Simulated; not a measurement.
**What other settings do to the phonons of (PbS)3(AgBr)1 [001] superlattice, started as rocksalt type**

Wanted: the effect of changed and faulty phonon settings on (PbS)3(AgBr)1 [001] superlattice, started as rocksalt type.

Method: DFT PBEsol, scalar-relativistic, plane waves, PAW.

Most raw output is cut from this account.

The structure was built from a prototype and need not be the compound's stable phase.

**1. The structure**

Symmetry: P4/mmm, No. 123, tetragonal system. The conventional cell has a = 4.156 Å, b = 4.156 Å, c = 11.618 Å, α = 90.00°, β = 90.00°, γ = 90.00°. Ag has 2 S at 2.74 Å and 4 Br at 2.94 Å nearest. Nearest to Br lie 4 Ag at 2.94 Å and 2 Pb at 2.95 Å. Pb has 5 S at 2.86 to 2.95 Å and 1 Br at 2.95 Å nearest. Pb has 6 S at 2.94 to 3.07 Å nearest. Nearest to S lie 1 Ag at 2.74 Å and 5 Pb at 2.95 to 3.07 Å. S has 6 Pb at 2.86 to 2.94 Å nearest. Farther neighbours and most contacts between anions are not listed.

**2. Zone-centre response**

The cell comes from relaxations at this level that are not shown. The zone centre is the only wavevector solved here; it holds the modes that light can see, as far as symmetry allows. No field response is asked, and the gap on the mesh is small against the smearing.

File input.yaml:

```yaml
crystal:
  lattice:
    - [2.9387984406, 2.9387984406, 0.0]
    - [-2.9387984406, 2.9387984406, 0.0]
    - [0.0, 0.0, 11.6179610849]
  atoms:
    - { symbol: Ag, position: [0.5, 0.5, 0.75] }
    - { symbol: Br, position: [0.0, 0.0, 0.75] }
    - { symbol: Pb, position: [0.0, 0.0, 0.0036972839] }
    - { symbol: Pb, position: [0.5, 0.5, 0.25] }
    - { symbol: Pb, position: [0.0, 0.0, 0.4963027161] }
    - { symbol: S, position: [0.5, 0.5, -0.0141854873] }
    - { symbol: S, position: [0.0, 0.0, 0.25] }
    - { symbol: S, position: [0.5, 0.5, 0.5141854873] }
kpoints:
  mp_grid: { grid: [8, 8, 4] }
hamiltonian:
  xc: pbesol
scf:
  occupations: { method: gaussian, width: 0.1 }
output:
  eigenvalues: true
phonons:
  method: dfpt
```

Run with:

```console
dft run input.yaml --threads 8 --pin off --max-ram 14336MiB --backend cpu --events-out ev --progress --plain --runs-dir out
```

The job ended after 1.9 min (8 threads of Arm Neoverse V2, shared host; peak memory 2.6 GiB).

This step gave:

| Property | Result |
| --- | --- |
| volume per atom | 25.08 Å³ |
| gap on the k-mesh | 0.02805 eV |
| sum-rule residual before enforcement | 9.29e-5 eV/Å² |
| point group | 4/mmm |
| highest optical mode at the zone centre (no LO-TO term) | 214.3 cm⁻¹ |
| lowest optical zone-centre mode | 25.53 cm⁻¹ |

Without the LO-TO term. Patterns of degenerate modes are one choice out of their space. The modes at Γ (shares of kinetic energy by element, %):

```tsv
mode	frequency (cm⁻¹)	symmetry	Ag %	Br %	Pb %	S %
1	0.0	acoustic	12	9	69	11
2	0.0	acoustic	12	9	69	11
3	0.0	acoustic	12	9	69	11
4	25.5	Eu	43	33	24	1
5	25.5	Eu	43	33	24	1
6	27.2	Eg	0	0	96	4
7	27.2	Eg	0	0	96	4
8	28.6	A2u	52	11	32	6
9	39.1	Eu	2	0	92	6
10	39.1	Eu	2	0	92	6
11	61.6	Eu	37	31	4	28
12	61.6	Eu	37	31	4	28
13	61.6	A2u	33	0	57	10
14	85.8	A1g	0	0	89	11
15	92.0	Eu	6	26	5	62
16	92.0	Eu	6	26	5	62
17	92.4	A2u	1	1	24	74
18	97.8	Eg	0	0	4	96
19	97.8	Eg	0	0	4	96
20	103.9	Eu	0	2	6	92
21	103.9	Eu	0	2	6	92
22	131.8	A2u	2	66	17	15
23	158.9	A1g	0	0	11	89
24	214.3	A2u	0	14	2	85
```

Displacements in mode 5 (25.5 cm⁻¹), the largest set to 1:
```
Ag1  0.44  0.99  0.00
Br2  0.44  1.00  0.00
Pb3 -0.15 -0.34  0.00
Pb4 -0.10 -0.22  0.00
Pb5 -0.15 -0.34  0.00
S6   0.05  0.12  0.00
S7  -0.08 -0.17  0.00
S8   0.05  0.12  0.00
```

Displacements in mode 18 (97.8 cm⁻¹), the largest set to 1:
```
Ag1  0.00  0.00  0.00
Br2  0.00  0.00  0.00
Pb3 -0.08  0.00  0.00
Pb4  0.00  0.00  0.00
Pb5  0.08  0.00  0.00
S6   1.00  0.01  0.00
S7   0.00  0.00  0.00
S8  -1.00 -0.01  0.00
```

Before it was imposed, the acoustic sum rule was missed by 9.3e-5 eV/Å². Small misses are needed for a sound result but don't prove that mesh and cutoff are converged. The lowest optical mode is real, 25.5 cm⁻¹.

**3. Test: a supercell key**

The change under test: a supercell key. Against the base run the input also has a cap on SCF iterations.

Changes to input.yaml since step 2:

```diff
@@ -20,2 +20,3 @@
   occupations: { method: gaussian, width: 0.1 }
+  max_iter: 50
 output:
@@ -24 +25,2 @@
   method: dfpt
+  supercell: [2, 2, 2]
```

The job ended after 0.02 s (8 threads; peak memory 0.03 GiB).

The input was rejected at the start.

The program's message: “Error: invalid value for `phonons.supercell`: set with method: dfpt — a finite-displacement knob: the key is read under method: fd alone, which displaces atoms in that supercell; dfpt displaces nothin …”

The fault put into the input: a supercell asked of linear response.

**4. Test: SCF threshold 1e-07 eV**

The change under test: SCF threshold 1e-07 eV. Left out, the threshold of a response run is 1e-10 eV or tighter, since second derivatives need a tighter ground state than energies do; the typed value is looser. Against the base run the input also has a 2×2×1 q mesh.

Changes to input.yaml since step 3:

```diff
@@ -20,3 +20,3 @@
   occupations: { method: gaussian, width: 0.1 }
-  max_iter: 50
+  convergence: { dr2_threshold: 1.0e-07 }
 output:
@@ -25,2 +25,9 @@
   method: dfpt
-  supercell: [2, 2, 2]
+  qmesh: [2, 2, 1]
+  temperatures: { t_max: 1000, t_step: 50 }
+  qpath:
+    path:
+      - [[0.0, 0.0, 0.0], [0.0, 0.5, 0.0], [0.5, 0.5, 0.0], [0.0, 0.0, 0.0], [0.0, 0.0, 0.5], [0.0, 0.5, 0.5], [0.5, 0.5, 0.5], [0.0, 0.0, 0.5]]
+      - [[0.0, 0.5, 0.0], [0.0, 0.5, 0.5]]
+      - [[0.5, 0.5, 0.0], [0.5, 0.5, 0.5]]
+    npoints: 10
```

Elapsed: 5.4 min, on 8 threads; peak memory 3.1 GiB.

The run was cut off at the time limit after its SCF cycle had converged; no result of it is taken.

The program's message: “Warning: RAYON”

**5. Results**

```yaml
highest_optical_mode_at_the_zone_centre_no_lo_to_term_base: 214 cm⁻¹
lowest_optical_zone_centre_mode_base: 25.5 cm⁻¹
```

**Reading.** With a supercell key the run was refused at the start: a supercell asked of linear response. With SCF threshold 1e-07 eV the run was stopped at its time limit after 326 s, which says nothing on the setting. With no gap, or one that is small against the smearing, the frequencies hang on the k mesh and the smearing, most of all near Kohn anomalies. A semilocal functional can close a gap that the real compound would have, so the metallic treatment may be an artefact of the level. Spin-orbit coupling is left out, which can matter for the heavy elements here. The starting cell was built on a prototype and not taken from a measurement, so the phase need not exist. These are harmonic frequencies at zero temperature: anharmonic shifts, linewidths and thermal expansion are left out.

[Logs are printed without paths, hosts, clocks, repeated set-up lines and the standing remarks that a program may print on its own settings, such as how far it seeks lower states.]

[Hosts, paths, dates, database ids (printed as entryN), source tags and the programs' standing remarks are cut or masked in the printed files.]
